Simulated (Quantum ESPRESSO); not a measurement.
# Strain and the band edges of LaP (invented, zincblende type), part 2 of 3

Aim: how do the band edges of LaP (invented, zincblende type) move and split under small strains? The cell was relaxed beforehand at this level; its volume lies 25.8 % under that of the starting entry.

Quantum ESPRESSO 7.5; DFT PBE, scalar-relativistic, plane waves, SSSP efficiency pseudopotentials.

So far. Step 6 (Ground state of the strained cell: uniform, -1 %): The run ends at a pressure of 1.47 GPa. Step 8 (Ground state of the strained cell: along z, +1 %): The run ends at a pressure of -0.46 GPa.

## (9) Strained cell: along z, +1 %

bands.in reads:

```
&control
  verbosity = 'high'
   calculation = 'bands'
   prefix = 'x'
   outdir = './tmp'
   pseudo_dir = './pseudo'
/
&system
  nbnd = 14
   ibrav = 0
   nat = 2
   ntyp = 2
   ecutwfc = 45.0
   ecutrho = 360.0
   occupations = 'fixed'
/
&electrons
  diago_full_acc = .true.
  diago_thr_init = 1.0d-9
   conv_thr = 1.0d-10
   mixing_beta = 0.7
   electron_maxstep = 100
/
ATOMIC_SPECIES
 La    138.9055  La.upf
 P      30.9738  P.upf
CELL_PARAMETERS angstrom
     0.000000000    3.314204401    3.347346445
     3.314204401    0.000000000    3.347346445
     3.314204401    3.314204401    0.000000000
ATOMIC_POSITIONS crystal
 La     0.000000000   0.000000000   0.000000000
 P      0.250000000   0.250000000   0.250000000
K_POINTS crystal
 21
   0.000000000 -0.386233361  0.386233361 1
  -0.386233361  0.000000000  0.386233361 1
  -0.386233361  0.386233361  0.000000000 1
  -0.386233361  0.227533277 -0.386233361 1
  -0.386233361 -0.386233361  0.227533277 1
   0.227533277 -0.386233361 -0.386233361 1
  -0.249999882  0.500000000  0.250000118 1
   0.500000000 -0.249999882  0.250000118 1
      [... 13 more points cut here ...]
```

Launch:

```sh
OMP_NUM_THREADS=1 mpirun -n 4 pw.x -nk 4 -in bands.in > bands.out
```

Log:

```text
[banner, memory and clock lines left out]
Program PWSCF v.7.5

     file La.upf: wavefunction(s)  6S 0P 5D 0D 4F 0F renormalized

     Atomic positions and unit cell read from directory:
     ./tmp/x.save/

     Message from routine setup:
     using ibrav=0 with symmetry is DISCOURAGED, use correct ibrav instead

     G-vector sticks info

     bravais-lattice index     =            0
     lattice parameter (alat)  =       8.9015  a.u.
     unit-cell volume          =     496.2332 (a.u.)^3
     number of atoms/cell      =            2
[...]
k = 0.5490-0.5490 0.0000 (  2526 PWs)   bands (ev):

   -26.2810 -10.2243 -10.0753 -10.0207  -2.0410   4.0607   5.2879   5.3716
     7.1098   8.2358   8.2942   8.4406   8.4879   8.5921

          k = 0.1617-0.7107 0.1601 (  2532 PWs)   bands (ev):

   -26.2806 -10.2245 -10.0762 -10.0234  -2.0474   4.0665   5.2818   5.3573
     7.1246   8.2479   8.2869   8.4410   8.4900   8.5955

     [... levels at further points cut ...]
          k =-0.0000-0.3462 0.7036 (  2514 PWs)   bands (ev):

   -26.2806 -10.2099 -10.0810 -10.0394  -2.0291   4.4666   4.6505   5.5981
     7.1089   8.1225   8.3280   8.4173   8.4940   8.5854

     XML data file, pseudopotentials, collected wavefunctions
```

It took 8.1 s on 4 MPI ranks of Arm Neoverse V2, shared host; peak memory 0.31 GiB; 32 s of CPU time.

From the highest filled level of the list; bands 1 to 8 are filled; the first 20 of 21 points. Levels at the listed points:

```
     k1       k2       k3  band 6 (eV)  band 7 (eV)  band 8 (eV)  band 9 (eV)  band 10 (eV)  band 11 (eV)
      0  -0.3862   0.3862       -1.532      -0.3163      -0.2408        1.526          2.65         2.689
-0.3862        0   0.3862       -1.532      -0.3163      -0.2408        1.526          2.65         2.689
-0.3862   0.3862        0       -1.537      -0.3102      -0.2265        1.512         2.638         2.696
-0.3862   0.2275  -0.3862       -1.532      -0.3163      -0.2408        1.526          2.65         2.689
-0.3862  -0.3862   0.2275       -1.537      -0.3102      -0.2265        1.512         2.638         2.696
 0.2275  -0.3862  -0.3862       -1.532      -0.3163      -0.2408        1.526          2.65         2.689
  -0.25      0.5     0.25       -1.122      -0.9571            0        1.511         2.525          2.73
    0.5    -0.25     0.25       -1.122      -0.9571            0        1.511         2.525          2.73
  -0.25     0.25      0.5       -1.116      -0.9731      -0.0292        1.535          2.55          2.73
-0.0713  -0.4202    0.349       -1.483      -0.4711      -0.1311        1.528         2.614         2.706
-0.4202  -0.0713    0.349       -1.483      -0.4711      -0.1311        1.528         2.614         2.706
-0.0713    0.349  -0.4202       -1.485      -0.4692      -0.1471        1.535          2.62         2.709
-0.4202    0.349  -0.0713        -1.49      -0.4615      -0.1267        1.516         2.606         2.712
  0.349  -0.0713  -0.4202       -1.485      -0.4692      -0.1471        1.535          2.62         2.709
  0.349  -0.4202  -0.0713        -1.49      -0.4615      -0.1267        1.516         2.606         2.712
-0.2436      0.5   0.2564       -1.129      -0.9505     -1.00e-4        1.512         2.525         2.729
    0.5  -0.2436   0.2564       -1.129      -0.9505     -1.00e-4        1.512         2.525         2.729
-0.2436   0.2564      0.5       -1.125       -0.964      -0.0292        1.535          2.55          2.73
    0.5   0.2564  -0.2436       -1.131      -0.9476            0        1.511         2.524          2.73
 0.2564  -0.2436      0.5       -1.125       -0.964      -0.0292        1.535          2.55          2.73
```

## (10) Ground state of the strained cell: along z, -1 %

The opposite sign, so that central differences cancel the even orders.

The cell differs from the one that the last finished run ended in (a 4.710 → 4.664 Å, b 4.710 → 4.664 Å, α 60.2 → 59.8°, β 60.2 → 59.8°, γ 59.7 → 60.3°).

scf.in reads:

```
&control
   calculation = 'scf'
   prefix = 'x'
   outdir = './tmp'
   pseudo_dir = './pseudo'
   tprnfor = .true.
   tstress = .true.
/
&system
   ibrav = 0
   nat = 2
   ntyp = 2
   ecutwfc = 45.0
   ecutrho = 360.0
   occupations = 'fixed'
   nbnd = 10
/
&electrons
   conv_thr = 1.0d-10
   mixing_beta = 0.7
   electron_maxstep = 100
/
ATOMIC_SPECIES
 La    138.9055  La.upf
 P      30.9738  P.upf
CELL_PARAMETERS angstrom
     0.000000000    3.314204401    3.281062357
     3.314204401    0.000000000    3.281062357
     3.314204401    3.314204401    0.000000000
ATOMIC_POSITIONS crystal
 La     0.000000000   0.000000000   0.000000000
 P      0.250000000   0.250000000   0.250000000
K_POINTS automatic
 6 6 6 0 0 0
```

Launch:

```sh
OMP_NUM_THREADS=1 mpirun -n 4 pw.x -nk 4 -in scf.in > scf.out
```

Log:

```text
[banner, memory and clock lines left out]
Program PWSCF v.7.5

     file La.upf: wavefunction(s)  6S 0P 5D 0D 4F 0F renormalized
     Message from routine setup:
     using ibrav=0 with symmetry is DISCOURAGED, use correct ibrav instead

     G-vector sticks info

     bravais-lattice index     =            0
     lattice parameter (alat)  =       8.8130  a.u.
     unit-cell volume          =     486.4068 (a.u.)^3
     number of atoms/cell      =            2
[...]
Total force =     0.000000     Total SCF correction =     0.000000

     Computing stress (Cartesian axis) and pressure

     negative rho (up, down):  8.691E-05 0.000E+00
          total   stress  (Ry/bohr**3)                   (kbar)     P=        4.67
   0.00003111   0.00000000   0.00000000            4.58        0.00        0.00
  -0.00000000   0.00003111  -0.00000000           -0.00        4.58       -0.00
   0.00000000  -0.00000000   0.00003306            0.00       -0.00        4.86

     XML data file, charge density, pseudopotentials, collected wavefunctions
[key lines of the parts left out:]
!    total energy              =    -472.44018474 Ry
convergence has been achieved in  25 iterations
```

Elapsed: 26 s, on 4 MPI ranks; peak memory 0.31 GiB.

The run ends at a pressure of 0.47 GPa.

## (11) Strained cell: along z, -1 %

Edit bands.in of step 9 so:

```diff
@@ -27,4 +27,4 @@
 CELL_PARAMETERS angstrom
-     0.000000000    3.314204401    3.347346445
-     3.314204401    0.000000000    3.347346445
+     0.000000000    3.314204401    3.281062357
+     3.314204401    0.000000000    3.281062357
      3.314204401    3.314204401    0.000000000
```

Launch:

```sh
OMP_NUM_THREADS=1 mpirun -n 4 pw.x -nk 4 -in bands.in > bands.out
```

Log:

```text
[banner, memory and clock lines left out]
Program PWSCF v.7.5

     file La.upf: wavefunction(s)  6S 0P 5D 0D 4F 0F renormalized

     Atomic positions and unit cell read from directory:
     ./tmp/x.save/

     Message from routine setup:
     using ibrav=0 with symmetry is DISCOURAGED, use correct ibrav instead

     G-vector sticks info

     bravais-lattice index     =            0
     lattice parameter (alat)  =       8.8130  a.u.
     unit-cell volume          =     486.4068 (a.u.)^3
     number of atoms/cell      =            2
[...]
k = 0.5435-0.5435-0.0000 (  2484 PWs)   bands (ev):

   -26.0305 -10.0091  -9.8473  -9.7909  -1.8634   4.2137   5.4687   5.5359
     7.3046   8.4862   8.5188   8.6915   8.7429   8.8565

          k = 0.1601-0.7036 0.1617 (  2474 PWs)   bands (ev):

   -26.0309 -10.0095  -9.8464  -9.7875  -1.8562   4.2084   5.4740   5.5495
     7.2899   8.4729   8.5267   8.6914   8.7410   8.8528

     [... levels at further points cut ...]
          k =-0.0000-0.3427 0.7107 (  2482 PWs)   bands (ev):

   -26.0304  -9.9948  -9.8549  -9.8053  -1.8448   4.6276   4.8047   5.7693
     7.3052   8.3565   8.5696   8.6662   8.7476   8.8465

     XML data file, pseudopotentials, collected wavefunctions
```

Wall time 7.9 s (4 MPI ranks); peak memory 0.31 GiB.

From the highest filled level of the list; bands 1 to 8 are filled; the first 20 of 21 points. Levels at the listed points:

| k1 | k2 | k3 | band 6 (eV) | band 7 (eV) | band 8 (eV) | band 9 (eV) | band 10 (eV) | band 11 (eV) |
| --- | --- | --- | --- | --- | --- | --- | --- | --- |
| 0 | -0.3862 | 0.3862 | -1.591 | -0.3249 | -0.2494 | 1.491 | 2.674 | 2.728 |
| -0.3862 | 0 | 0.3862 | -1.591 | -0.3249 | -0.2494 | 1.491 | 2.674 | 2.728 |
| -0.3862 | 0.3862 | 0 | -1.585 | -0.3303 | -0.263 | 1.506 | 2.687 | 2.72 |
| -0.3862 | 0.2275 | -0.3862 | -1.591 | -0.3249 | -0.2494 | 1.491 | 2.674 | 2.728 |
| -0.3862 | -0.3862 | 0.2275 | -1.585 | -0.3303 | -0.263 | 1.506 | 2.687 | 2.72 |
| 0.2275 | -0.3862 | -0.3862 | -1.591 | -0.3249 | -0.2494 | 1.491 | 2.674 | 2.728 |
| -0.25 | 0.5 | 0.25 | -1.164 | -1.002 | -0.0295 | 1.506 | 2.557 | 2.771 |
| 0.5 | -0.25 | 0.25 | -1.164 | -1.002 | -0.0295 | 1.506 | 2.557 | 2.771 |
| -0.25 | 0.25 | 0.5 | -1.17 | -0.9843 | 0 | 1.481 | 2.53 | 2.771 |
| -0.0713 | -0.4202 | 0.349 | -1.543 | -0.4844 | -0.1511 | 1.5 | 2.64 | 2.75 |
| -0.4202 | -0.0713 | 0.349 | -1.543 | -0.4844 | -0.1511 | 1.5 | 2.64 | 2.75 |
| -0.0713 | 0.349 | -0.4202 | -1.541 | -0.4853 | -0.1354 | 1.492 | 2.633 | 2.746 |
| -0.4202 | 0.349 | -0.0713 | -1.537 | -0.4931 | -0.1548 | 1.511 | 2.647 | 2.744 |
| 0.349 | -0.0713 | -0.4202 | -1.541 | -0.4853 | -0.1354 | 1.492 | 2.633 | 2.746 |
| 0.349 | -0.4202 | -0.0713 | -1.537 | -0.4931 | -0.1548 | 1.511 | 2.647 | 2.744 |
| -0.2436 | 0.5 | 0.2564 | -1.174 | -0.9915 | -0.0295 | 1.505 | 2.557 | 2.771 |
| 0.5 | -0.2436 | 0.2564 | -1.174 | -0.9915 | -0.0295 | 1.505 | 2.557 | 2.771 |
| -0.2436 | 0.2564 | 0.5 | -1.178 | -0.9766 | 0 | 1.481 | 2.53 | 2.771 |
| 0.5 | 0.2564 | -0.2436 | -1.171 | -0.9942 | -0.0296 | 1.506 | 2.558 | 2.771 |
| 0.2564 | -0.2436 | 0.5 | -1.178 | -0.9766 | 0 | 1.481 | 2.53 | 2.771 |

## (12) Ground state of the strained cell: shear along [111], +1 %

A shear along [111] gives the trigonal potential and C44. The ions follow it, since the sublattices can shift against each other.

The cell differs from the one that the last finished run ended in (a 4.664 → 4.734 Å, b 4.664 → 4.734 Å, c 4.687 → 4.734 Å, α 59.8 → 58.7°, β 59.8 → 58.7°, γ 60.3 → 58.7°).

relax.in reads:

```
&control
   calculation = 'relax'
   prefix = 'x'
   outdir = './tmp'
   pseudo_dir = './pseudo'
   tprnfor = .true.
   tstress = .true.
   forc_conv_thr = 1.5d-04
   etot_conv_thr = 1.0d-06
   nstep = 40
/
&system
   ibrav = 0
   nat = 2
   ntyp = 2
   ecutwfc = 45.0
   ecutrho = 360.0
   occupations = 'fixed'
   nbnd = 10
/
&electrons
   conv_thr = 1.0d-10
   mixing_beta = 0.7
   electron_maxstep = 100
/
&ions
/
ATOMIC_SPECIES
 La    138.9055  La.upf
 P      30.9738  P.upf
CELL_PARAMETERS angstrom
     0.066284088    3.347346445    3.347346445
     3.347346445    0.066284088    3.347346445
     3.347346445    3.347346445    0.066284088
ATOMIC_POSITIONS crystal
 La     0.000000000   0.000000000   0.000000000
 P      0.250000000   0.250000000   0.250000000
K_POINTS automatic
 6 6 6 0 0 0
```

Launch:

```sh
OMP_NUM_THREADS=1 mpirun -n 4 pw.x -nk 4 -in relax.in > relax.out
```

Log:

```text
[banner, memory and clock lines left out]
Program PWSCF v.7.5

     file La.upf: wavefunction(s)  6S 0P 5D 0D 4F 0F renormalized
     Message from routine setup:
     using ibrav=0 with symmetry is DISCOURAGED, use correct ibrav instead

     G-vector sticks info

     bravais-lattice index     =            0
     lattice parameter (alat)  =       8.9466  a.u.
     unit-cell volume          =     491.1736 (a.u.)^3
     number of atoms/cell      =            2
[...]
Gradient error          =      7.5E-07 Ry/Bohr

     bfgs converged in   6 scf cycles and   5 bfgs steps
     (criteria: energy <  1.0E-06 Ry, force <  1.5E-04 Ry/Bohr)

     End of BFGS Geometry Optimization

     Final energy             =    -472.4400601123 Ry

     File ./tmp/x.bfgs deleted, as requested
Begin final coordinates

ATOMIC_POSITIONS (crystal)
La               0.0019189809        0.0019189809        0.0019189809
P                0.2480810191        0.2480810191        0.2480810191
End final coordinates

     XML data file, charge density, pseudopotentials, collected wavefunctions
[key lines of the parts left out:]
!    total energy              =    -472.44006011 Ry
convergence has been achieved in   7 iterations
```

It took 87 s on 4 MPI ranks; peak memory 0.31 GiB.

The relaxation ends 2.4 meV an atom lower, with a largest force of 3.3e-5 eV/Å.

## (13) Strained cell: shear along [111], +1 %

Edit bands.in of step 11 so:

```diff
@@ -27,8 +27,8 @@
 CELL_PARAMETERS angstrom
-     0.000000000    3.314204401    3.281062357
-     3.314204401    0.000000000    3.281062357
-     3.314204401    3.314204401    0.000000000
+     0.066284088    3.347346445    3.347346445
+     3.347346445    0.066284088    3.347346445
+     3.347346445    3.347346445    0.066284088
 ATOMIC_POSITIONS crystal
- La     0.000000000   0.000000000   0.000000000
- P      0.250000000   0.250000000   0.250000000
+ La     0.001918981   0.001918981   0.001918981
+ P      0.248081019   0.248081019   0.248081019
 K_POINTS crystal
```

Launch:

```sh
OMP_NUM_THREADS=1 mpirun -n 4 pw.x -nk 4 -in bands.in > bands.out
```

Log:

```text
[banner, memory and clock lines left out]
Program PWSCF v.7.5

     file La.upf: wavefunction(s)  6S 0P 5D 0D 4F 0F renormalized

     Atomic positions and unit cell read from directory:
     ./tmp/x.save/

     Message from routine setup:
     using ibrav=0 with symmetry is DISCOURAGED, use correct ibrav instead

     G-vector sticks info

     bravais-lattice index     =            0
     lattice parameter (alat)  =       8.9466  a.u.
     unit-cell volume          =     491.1736 (a.u.)^3
     number of atoms/cell      =            2
[...]
k = 0.5573-0.5573-0.0000 (  2504 PWs)   bands (ev):

   -26.1545 -10.1152  -9.9602  -9.9073  -1.9521   4.1457   5.3608   5.4711
     7.2141   8.3683   8.3972   8.5722   8.6127   8.7263

          k = 0.1680-0.7176 0.1680 (  2500 PWs)   bands (ev):

   -26.1550 -10.1166  -9.9593  -9.9005  -1.9469   4.1343   5.3648   5.4711
     7.2086   8.3524   8.4186   8.5631   8.6200   8.7231

     [... levels at further points cut ...]
          k =-0.0036-0.3551 0.7178 (  2507 PWs)   bands (ev):

   -26.1545 -10.1014  -9.9662  -9.9208  -1.9345   4.5477   4.7296   5.6887
     7.2074   8.2381   8.4500   8.5440   8.6218   8.7164

     XML data file, pseudopotentials, collected wavefunctions
```

It took 8.1 s on 4 MPI ranks; peak memory 0.31 GiB.

From the highest filled level of the list; bands 1 to 8 are filled; the first 20 of 21 points. Levels at the listed points:

```csv
k1,k2,k3,band 6 (eV),band 7 (eV),band 8 (eV),band 9 (eV),band 10 (eV),band 11 (eV)
0,-0.3862,0.3862,-1.543,-0.3279,-0.2176,1.525,2.68,2.708
-0.3862,0,0.3862,-1.543,-0.3279,-0.2176,1.525,2.68,2.708
-0.3862,0.3862,0,-1.543,-0.3279,-0.2176,1.525,2.68,2.708
-0.3862,0.2275,-0.3862,-1.554,-0.3239,-0.2176,1.52,2.664,2.73
-0.3862,-0.3862,0.2275,-1.554,-0.3239,-0.2176,1.52,2.664,2.73
0.2275,-0.3862,-0.3862,-1.554,-0.3239,-0.2176,1.52,2.664,2.73
-0.25,0.5,0.25,-1.133,-0.9672,0,1.518,2.549,2.761
0.5,-0.25,0.25,-1.133,-0.9672,0,1.518,2.549,2.761
-0.25,0.25,0.5,-1.133,-0.9672,0,1.518,2.549,2.761
-0.0713,-0.4202,0.349,-1.496,-0.4721,-0.1253,1.529,2.64,2.733
-0.4202,-0.0713,0.349,-1.496,-0.4721,-0.1253,1.529,2.64,2.733
-0.0713,0.349,-0.4202,-1.496,-0.4721,-0.1253,1.529,2.64,2.733
-0.4202,0.349,-0.0713,-1.496,-0.4721,-0.1253,1.529,2.64,2.733
0.349,-0.0713,-0.4202,-1.496,-0.4721,-0.1253,1.529,2.64,2.733
0.349,-0.4202,-0.0713,-1.496,-0.4721,-0.1253,1.529,2.64,2.733
-0.2436,0.5,0.2564,-1.141,-0.9591,0,1.519,2.549,2.761
0.5,-0.2436,0.2564,-1.141,-0.9591,0,1.519,2.549,2.761
-0.2436,0.2564,0.5,-1.141,-0.9591,0,1.519,2.549,2.761
0.5,0.2564,-0.2436,-1.141,-0.9591,0,1.519,2.549,2.761
0.2564,-0.2436,0.5,-1.141,-0.9591,0,1.519,2.549,2.761
```

## (14) Ground state of the strained cell: shear along [111], -1 %

The same strain reversed: the difference of the two runs gives the linear term.

The cell differs from the one that the last finished run ended in (a 4.734 → 4.641 Å, b 4.734 → 4.641 Å, c 4.734 → 4.641 Å, α 58.7 → 61.3°, β 58.7 → 61.3°, γ 58.7 → 61.3°).

Edit relax.in of step 12 so:

```diff
@@ -31,5 +31,5 @@
 CELL_PARAMETERS angstrom
-     0.066284088    3.347346445    3.347346445
-     3.347346445    0.066284088    3.347346445
-     3.347346445    3.347346445    0.066284088
+    -0.066284088    3.281062357    3.281062357
+     3.281062357   -0.066284088    3.281062357
+     3.281062357    3.281062357   -0.066284088
 ATOMIC_POSITIONS crystal
```

Launch:

```sh
OMP_NUM_THREADS=1 mpirun -n 4 pw.x -nk 4 -in relax.in > relax.out
```

Log:

```text
[banner, memory and clock lines left out]
Program PWSCF v.7.5

     file La.upf: wavefunction(s)  6S 0P 5D 0D 4F 0F renormalized
     Message from routine setup:
     using ibrav=0 with symmetry is DISCOURAGED, use correct ibrav instead

     G-vector sticks info

     bravais-lattice index     =            0
     lattice parameter (alat)  =       8.7695  a.u.
     unit-cell volume          =     491.1716 (a.u.)^3
     number of atoms/cell      =            2
[...]
Gradient error          =      3.5E-07 Ry/Bohr

     bfgs converged in   6 scf cycles and   5 bfgs steps
     (criteria: energy <  1.0E-06 Ry, force <  1.5E-04 Ry/Bohr)

     End of BFGS Geometry Optimization

     Final energy             =    -472.4400844383 Ry

     File ./tmp/x.bfgs deleted, as requested
Begin final coordinates

ATOMIC_POSITIONS (crystal)
La              -0.0021212303       -0.0021212303       -0.0021212303
P                0.2521212303        0.2521212303        0.2521212303
End final coordinates

     XML data file, charge density, pseudopotentials, collected wavefunctions
[key lines of the parts left out:]
!    total energy              =    -472.44008444 Ry
convergence has been achieved in   7 iterations
```

Wall time 85 s (4 MPI ranks); peak memory 0.31 GiB; 5.6 min of CPU time.

The relaxation ends 2.9 meV an atom lower, with a largest force of 1.6e-5 eV/Å.

(Part 2 of 3 ends here.)

[Launcher and loader lines and one remark on files are left out of these logs.]

[Logs are printed without paths, hosts, clocks, repeated set-up lines and the standing remarks that a program may print on its own settings, such as how far it seeks lower states.]

[Hosts, paths, dates, database ids (printed as entryN), source tags and the programs' standing remarks are cut or masked in the printed files.]
